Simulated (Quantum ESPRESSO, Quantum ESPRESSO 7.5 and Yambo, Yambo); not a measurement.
# WSe2: G0W0 with Yambo, start to end

How does a plane-wave GW calculation on WSe2 run from the first input to the gap?

Method: PBE and many-body steps on it, plane waves, in Quantum ESPRESSO 7.5 and Yambo 5.3.0.

**1. The structure**

The cell holds 3 atoms: 1 W and 2 Se. Cell: a = 3.322 Å, b = 3.322 Å, c = 16.000 Å, α = 90.0°, β = 90.0°, γ = 120.0°. Vacuum lies along c.

The structure was relaxed with PBE. The runs that relaxed it are not among those shown. Spin-orbit coupling is left out unless a step names it.

**2. Ground state**

This step: Quantum ESPRESSO 7.5; DFT, PBE, plane waves, norm-conserving pseudopotentials.

The ground-state density comes first.

pw.in reads:

```
&control
  calculation = 'scf'
  prefix = 'x'
  outdir = 'o'
  pseudo_dir = 'pseudo'
/
&system
  ibrav = 0
  nat = 3
  ntyp = 2
  ecutwfc = 104.0
  nbnd = 36
  force_symmorphic = .true.
/
&electrons
  conv_thr = 1e-10
  electron_maxstep = 80
  mixing_beta = 0.5
/
ATOMIC_SPECIES
  W 183.84 W.upf
  Se 78.971 Se.upf
CELL_PARAMETERS angstrom
  3.3222559207 -0.0000000002 0.0000000000
  -1.6611279602 2.8771580253 0.0000000000
  0.0000000000 0.0000000000 16.0000000000
ATOMIC_POSITIONS crystal
  W 0.3333333333 0.6666666667 0.5000000000
  Se 0.6666666667 0.3333333333 0.6049054918
  Se 0.6666666667 0.3333333333 0.3950945082
K_POINTS automatic
  12 12 1 0 0 0
```

The run is started by

```
OMP_NUM_THREADS=1 mpirun -n 8 pw.x -nk 8 -in pw.in > pw.out
```

The program printed:

```text
Program PWSCF v.7.5 starts

     This program is part of the open-source Quantum ESPRESSO suite
     for quantum simulation of materials; please cite
         "P. Giannozzi et al., J. Phys.:Condens. Matter 21 395502 (2009);
         "P. Giannozzi et al., J. Phys.:Condens. Matter 29 465901 (2017);
         "P. Giannozzi et al., J. Chem. Phys. 152 154105 (2020);
     in publications or presentations arising from this work. More details at
     Message from routine setup:
     using ibrav=0 with symmetry is DISCOURAGED, use correct ibrav instead

     G-vector sticks info

     bravais-lattice index     =            0
     lattice parameter (alat)  =       6.2782  a.u.
     unit-cell volume          =    1032.0801 (a.u.)^3
     number of atoms/cell      =            3
     number of atomic types    =            2
     number of electrons       =        62.00
     number of Kohn-Sham states=           36
     kinetic-energy cutoff     =     104.0000  Ry
     charge density cutoff     =     416.0000  Ry
     scf convergence threshold =      1.0E-10
     mixing beta               =       0.5000
     number of iterations used =            8  plain     mixing
     Exchange-correlation= PBE
                           (   1   4   3   4   0   0   0)

     celldm(1)=   6.278154  celldm(2)=   0.000000  celldm(3)=   0.000000
     celldm(4)=   0.000000  celldm(5)=   0.000000  celldm(6)=   0.000000

     crystal axes: (cart. coord. in units of alat)
               a(1) = (   1.000000  -0.000000   0.000000 )
               a(2) = (  -0.500000   0.866025   0.000000 )
               a(3) = (   0.000000   0.000000   4.816005 )

     reciprocal axes: (cart. coord. in units 2 pi/alat)
               b(1) = (  1.000000  0.577350 -0.000000 )
               b(2) = (  0.000000  1.154701 -0.000000 )
               b(3) = ( -0.000000 -0.000000  0.207641 )
     Pseudo is Norm-conserving + core correction, Zval = 14.0
     Generated using ONCVPSP code by D. R. Hamann
     Using radial grid of 1396 points,  8 beta functions with:
     Pseudo is Norm-conserving + core correction, Zval = 24.0
     Generated using ONCVPSP code by D. R. Hamann
     Using radial grid of 1214 points,  6 beta functions with:
     W                14.00   183.84000     W ( 1.00)
     Se               24.00    78.97100     Se( 1.00)

     12 Sym. Ops. (no inversion) found

   Cartesian axes

     site n.     atom                  positions (alat units)
         1        W      tau(   1) = (  -0.0000000   0.5773503   2.4080023  )
         2        Se     tau(   2) = (   0.5000000   0.2886751   2.9132277  )
         3        Se     tau(   3) = (   0.5000000   0.2886751   1.9027770  )

     number of k points=    19
                       cart. coord. in units 2pi/alat
        k(    1) = (   0.0000000   0.0000000   0.0000000), wk =   0.0138889
        k(    2) = (   0.0000000   0.0962250   0.0000000), wk =   0.0833333
        k(    3) = (   0.0000000   0.1924501   0.0000000), wk =   0.0833333
        k(    4) = (   0.0000000   0.2886751   0.0000000), wk =   0.0833333
        k(    5) = (   0.0000000   0.3849002   0.0000000), wk =   0.0833333
        k(    6) = (   0.0000000   0.4811252   0.0000000), wk =   0.0833333
        k(    7) = (  -0.0000000  -0.5773503   0.0000000), wk =   0.0416667
        k(    8) = (   0.0833333   0.1443376   0.0000000), wk =   0.0833333
        k(    9) = (   0.0833333   0.2405626   0.0000000), wk =   0.1666667
        k(   10) = (   0.0833333   0.3367877   0.0000000), wk =   0.1666667
     [... 7 further rows ...]
        k(   18) = (   0.2500000   0.5292377   0.0000000), wk =   0.1666667
        k(   19) = (   0.3333333   0.5773503   0.0000000), wk =   0.0277778

     Dense  grid:   148031 G-vectors     FFT dimensions: (  45,  45, 200)

     Initial potential from superposition of free atoms

     starting charge      61.9993, renormalised to      62.0000
     Starting wfcs are   36 randomized atomic wfcs

     per-process dynamical memory:   126.6 Mb

     Self-consistent Calculation

     iteration #  1     ecut=   104.00 Ry     beta= 0.50

     Threshold (ethr) on eigenvalues was too large:
     Diagonalizing with lowered threshold

     total energy              =   -1504.86511594 Ry
     estimated scf accuracy    <       0.07276414 Ry

     iteration #  2     ecut=   104.00 Ry     beta= 0.50

     total energy              =   -1504.86793163 Ry
     estimated scf accuracy    <       0.03719403 Ry

     iteration #  3     ecut=   104.00 Ry     beta= 0.50

     total energy              =   -1504.87435312 Ry
     estimated scf accuracy    <       0.03833299 Ry

     iteration #  4     ecut=   104.00 Ry     beta= 0.50

     total energy              =   -1504.87933890 Ry
     estimated scf accuracy    <       0.00062106 Ry

     iteration #  5     ecut=   104.00 Ry     beta= 0.50

     total energy              =   -1504.87939127 Ry
     estimated scf accuracy    <       0.00006544 Ry

     iteration #  6     ecut=   104.00 Ry     beta= 0.50

     total energy              =   -1504.87940382 Ry
     estimated scf accuracy    <       0.00000539 Ry

     iteration #  7     ecut=   104.00 Ry     beta= 0.50

     total energy              =   -1504.87940460 Ry
     estimated scf accuracy    <       0.00000009 Ry

     iteration #  8     ecut=   104.00 Ry     beta= 0.50

     total energy              =   -1504.87940465 Ry
     estimated scf accuracy    <       0.00000005 Ry

     iteration #  9     ecut=   104.00 Ry     beta= 0.50

     total energy              =   -1504.87940466 Ry
     estimated scf accuracy    <          4.8E-09 Ry

     iteration # 10     ecut=   104.00 Ry     beta= 0.50

     End of self-consistent calculation

          k = 0.0000 0.0000 0.0000 ( 18441 PWs)   bands (ev):

  -205.5206-205.5206-145.0171-145.0171-145.0171-145.0171-144.9734-144.9734
   -71.7381 -45.2092 -45.2092 -45.2087 -45.2087 -45.1716 -45.1716 -45.1705
   -45.1705 -45.1573 -45.1552 -35.9525 -35.8447 -35.8447 -12.3191 -11.0921
    -3.7547   0.0315   0.0315   0.2174   1.1314   1.1314   2.0448   5.2558
     5.2558   5.4173   5.4173   6.3089

          k = 0.0000 0.0962 0.0000 ( 18457 PWs)   bands (ev):

  -205.5206-205.5206-145.0171-145.0171-145.0171-145.0171-144.9734-144.9734
   -71.7376 -45.2092 -45.2089 -45.2088 -45.2085 -45.1717 -45.1717 -45.1707
   -45.1706 -45.1571 -45.1551 -35.9497 -35.8588 -35.8480 -12.2189 -11.0416
    -3.6245  -0.2783  -0.0199   0.1286   0.9599   1.1739   2.0112   4.9843
     5.0231   5.2876   5.4326   6.5632

          k = 0.0000 0.1925 0.0000 ( 18451 PWs)   bands (ev):

  -205.5206-205.5206-145.0171-145.0171-145.0171-145.0171-144.9734-144.9734
   -71.7360 -45.2090 -45.2089 -45.2082 -45.2078 -45.1718 -45.1718 -45.1711
   -45.1706 -45.1568 -45.1547 -35.9419 -35.8971 -35.8569 -11.9319 -10.8973
    -3.2625  -1.0250  -0.5401   0.3972   0.5579   1.0395   1.8311   4.4408
     4.8413   4.9938   5.8299   6.9785

          k = 0.0000 0.2887 0.0000 ( 18472 PWs)   bands (ev):

     [... further k-points ...]

     highest occupied, lowest unoccupied level (ev):     2.3671    3.9104

!    total energy              =   -1504.87940466 Ry
     estimated scf accuracy    <          4.4E-11 Ry

     The total energy is the sum of the following terms:
     one-electron contribution =   -4347.46165653 Ry
     hartree contribution      =    2110.15751376 Ry
     xc contribution           =    -148.54710853 Ry
     ewald contribution        =     880.97184663 Ry

     convergence has been achieved in  10 iterations

     XML data file, charge density, pseudopotentials, collected wavefunctions

=------------------------------------------------------------------------------=
   JOB DONE.
=------------------------------------------------------------------------------=
```

It took 44 s on 8 MPI ranks of Arm Neoverse V2, shared host; peak memory 1.6 GiB.

Numbers from this step:

| Property | Result |
| --- | --- |
| total energy | -20474.9274 eV |
| gap | 1.543 eV |
| k of the valence top | 0.3333, 0.3333, 0 |
| k of the conduction bottom | 0.3333, 0.3333, 0 |
| least direct gap | 1.543 eV |

The gap is direct, at (0.333, 0.333, 0.000).

**3. Bands along the symmetry lines**

The cheap functional maps the bands first; the places of the edges decide which points the dearer methods must see.

pw.in reads:

```
&control
  calculation = 'bands'
  prefix = 'x'
  outdir = 'o'
  pseudo_dir = 'pseudo'
/
&system
  ibrav = 0
  nat = 3
  ntyp = 2
  ecutwfc = 104.0
  nbnd = 37
  force_symmorphic = .true.
/
&electrons
  conv_thr = 1e-9
  electron_maxstep = 80
  diago_full_acc = .true.
  diago_thr_init = 5e-6
/
ATOMIC_SPECIES
  W 183.84 W.upf
  Se 78.971 Se.upf
CELL_PARAMETERS angstrom
  3.3222559207 -0.0000000002 0.0000000000
  -1.6611279602 2.8771580253 0.0000000000
  0.0000000000 0.0000000000 16.0000000000
ATOMIC_POSITIONS crystal
  W 0.3333333333 0.6666666667 0.5000000000
  Se 0.6666666667 0.3333333333 0.6049054918
  Se 0.6666666667 0.3333333333 0.3950945082
K_POINTS crystal
  25
  0.00000000 0.00000000 0.00000000 1
  0.06250000 0.00000000 0.00000000 1
  0.12500000 0.00000000 0.00000000 1
  0.18750000 0.00000000 0.00000000 1
  0.25000000 0.00000000 0.00000000 1
  0.31250000 0.00000000 0.00000000 1
  0.37500000 0.00000000 0.00000000 1
  0.43750000 0.00000000 0.00000000 1
  0.50000000 0.00000000 0.00000000 1
  0.47916667 0.04166667 0.00000000 1
  0.45833333 0.08333333 0.00000000 1
  0.43750000 0.12500000 0.00000000 1
  0.41666666 0.16666666 0.00000000 1
  0.39583333 0.20833333 0.00000000 1
  0.37500000 0.25000000 0.00000000 1
  0.35416666 0.29166666 0.00000000 1
  0.33333333 0.33333333 0.00000000 1
  0.29166666 0.29166666 0.00000000 1
  0.25000000 0.25000000 0.00000000 1
  0.20833333 0.20833333 0.00000000 1
  0.16666666 0.16666666 0.00000000 1
  0.12500000 0.12500000 0.00000000 1
  0.08333333 0.08333333 0.00000000 1
  0.04166667 0.04166667 0.00000000 1
  0.00000000 0.00000000 0.00000000 1
```

The program printed:

```text
[banner, memory and clock lines left out]
Program PWSCF v.7.5 starts

     Atomic positions and unit cell read from directory:
     o/x.save/

     Message from routine setup:
     using ibrav=0 with symmetry is DISCOURAGED, use correct ibrav instead

     G-vector sticks info

     bravais-lattice index     =            0
     lattice parameter (alat)  =       6.2782  a.u.
     unit-cell volume          =    1032.0801 (a.u.)^3
     number of atoms/cell      =            3
     number of atomic types    =            2
     number of electrons       =        62.00
     number of Kohn-Sham states=           37
     kinetic-energy cutoff     =     104.0000  Ry
     charge density cutoff     =     416.0000  Ry
     Exchange-correlation= PBE
                           (   1   4   3   4   0   0   0)

     celldm(1)=   6.278154  celldm(2)=   0.000000  celldm(3)=   0.000000
     celldm(4)=   0.000000  celldm(5)=   0.000000  celldm(6)=   0.000000

     crystal axes: (cart. coord. in units of alat)
               a(1) = (   1.000000  -0.000000   0.000000 )
               a(2) = (  -0.500000   0.866025   0.000000 )
               a(3) = (   0.000000   0.000000   4.816005 )

     reciprocal axes: (cart. coord. in units 2 pi/alat)
               b(1) = (  1.000000  0.577350 -0.000000 )
               b(2) = (  0.000000  1.154701 -0.000000 )
               b(3) = ( -0.000000 -0.000000  0.207641 )
     Pseudo is Norm-conserving + core correction, Zval = 14.0
     Generated using ONCVPSP code by D. R. Hamann
     Using radial grid of 1396 points,  8 beta functions with:
     Pseudo is Norm-conserving + core correction, Zval = 24.0
     Generated using ONCVPSP code by D. R. Hamann
     Using radial grid of 1214 points,  6 beta functions with:
     W                14.00   183.84000     W ( 1.00)
     Se               24.00    78.97100     Se( 1.00)

     12 Sym. Ops. (no inversion) found

   Cartesian axes

     site n.     atom                  positions (alat units)
         1        W      tau(   1) = (  -0.0000000   0.5773503   2.4080023  )
         2        Se     tau(   2) = (   0.5000000   0.2886751   2.9132277  )
         3        Se     tau(   3) = (   0.5000000   0.2886751   1.9027770  )

     number of k points=    25
                       cart. coord. in units 2pi/alat
        k(    1) = (   0.0000000   0.0000000   0.0000000), wk =   0.0800000
        k(    2) = (   0.0625000   0.0360844   0.0000000), wk =   0.0800000
        k(    3) = (   0.1250000   0.0721688   0.0000000), wk =   0.0800000
[...]
[... 13 further rows ...]
        k(   24) = (   0.0416667   0.0721688   0.0000000), wk =   0.0800000
        k(   25) = (   0.0000000   0.0000000   0.0000000), wk =   0.0800000

     Dense  grid:   148031 G-vectors     FFT dimensions: (  45,  45, 200)

     The potential is recalculated from file :
     o/x.save/charge-density

     Starting wfcs are   36 randomized atomic wfcs +    1 random wfcs

     Band Structure Calculation

     End of band structure calculation

          k = 0.0000 0.0000 0.0000 ( 18441 PWs)   bands (ev):

  -205.5206-205.5206-145.0171-145.0171-145.0171-145.0171-144.9735-144.9735
   -71.7381 -45.2093 -45.2093 -45.2088 -45.2088 -45.1717 -45.1717 -45.1706
   -45.1706 -45.1573 -45.1553 -35.9525 -35.8446 -35.8446 -12.3191 -11.0921
    -3.7547   0.0315   0.0315   0.2174   1.1314   1.1314   2.0448   5.2558
     5.2558   5.4173   5.4173   6.3089   7.2188

          k = 0.0625 0.0361 0.0000 ( 18453 PWs)   bands (ev):

  -205.5206-205.5206-145.0171-145.0171-145.0171-145.0171-144.9735-144.9735
[...]
5.1388   5.3420   5.3587   6.4761   7.4584

          k = 0.1250 0.0722 0.0000 ( 18465 PWs)   bands (ev):

  -205.5206-205.5206-145.0171-145.0171-145.0171-145.0171-144.9735-144.9735
[...]
4.8827   5.1498   5.6186   6.7545   7.3830

[...]
k = 0.0417 0.0722 0.0000 ( 18455 PWs)   bands (ev):

  -205.5206-205.5206-145.0171-145.0171-145.0171-145.0171-144.9735-144.9735
[...]
5.0705   5.3147   5.3939   6.5164   7.1837

          k = 0.0000 0.0000 0.0000 ( 18441 PWs)   bands (ev):

  -205.5206-205.5206-145.0171-145.0171-145.0171-145.0171-144.9735-144.9735
[...]
-45.1706 -45.1573 -45.1553 -35.9525 -35.8446 -35.8446 -12.3191 -11.0921
    -3.7547   0.0315   0.0315   0.2174   1.1314   1.1314   2.0448   5.2558
     5.2558   5.4173   5.4173   6.3090   7.2187

     XML data file, pseudopotentials, collected wavefunctions
```

Wall time 15 s (8 MPI ranks); peak memory 1.3 GiB; 1.9 min of CPU time.

Numbers from this step:

```yaml
gap: 1.543 eV
k_of_the_valence_top: 0.3333, 0.3333, 0
k_of_the_conduction_bottom: 0.3333, 0.3333, 0
least_direct_gap: 1.543 eV
```

The gap is 1.543 eV, as in the run before at this level.

Electronic bands along the path, in eV, zero at the top of the highest filled band:

```csv
point,band 28,band 29,band 30,band 31,band 32,band 33,band 34,band 35
Γ,-2.15,-1.24,-1.24,-0.32,2.89,2.89,3.05,3.05
halfway,-2.26,-1.66,-1.60,-0.92,1.92,2.35,2.72,3.86
M,-2.96,-2.13,-0.98,-0.95,2.34,2.71,3.67,4.33
halfway,-3.22,-2.70,-2.14,-0.38,2.12,2.96,3.32,4.27
K,-3.73,-3.25,-2.33,0.00,1.54,2.82,3.44,4.83
halfway,-3.13,-2.00,-1.32,-0.79,1.68,2.40,2.53,4.14
Γ,-2.15,-1.24,-1.24,-0.32,2.89,2.89,3.05,3.05
```

(Continued in part 2 of 3.)

[Paths, hosts, dates, memory and timing lines, banners, echoed tables and standing remarks are left out of the program output.]

[Logs are printed without paths, hosts, clocks, repeated set-up lines and the standing remarks that a program may print on its own settings, such as how far it seeks lower states.]

[Runs of the session that timed out or met a known fault of the program may be left out.]

[Hosts, paths, dates, database ids (printed as entryN), source tags and the programs' standing remarks are cut or masked in the printed files.]
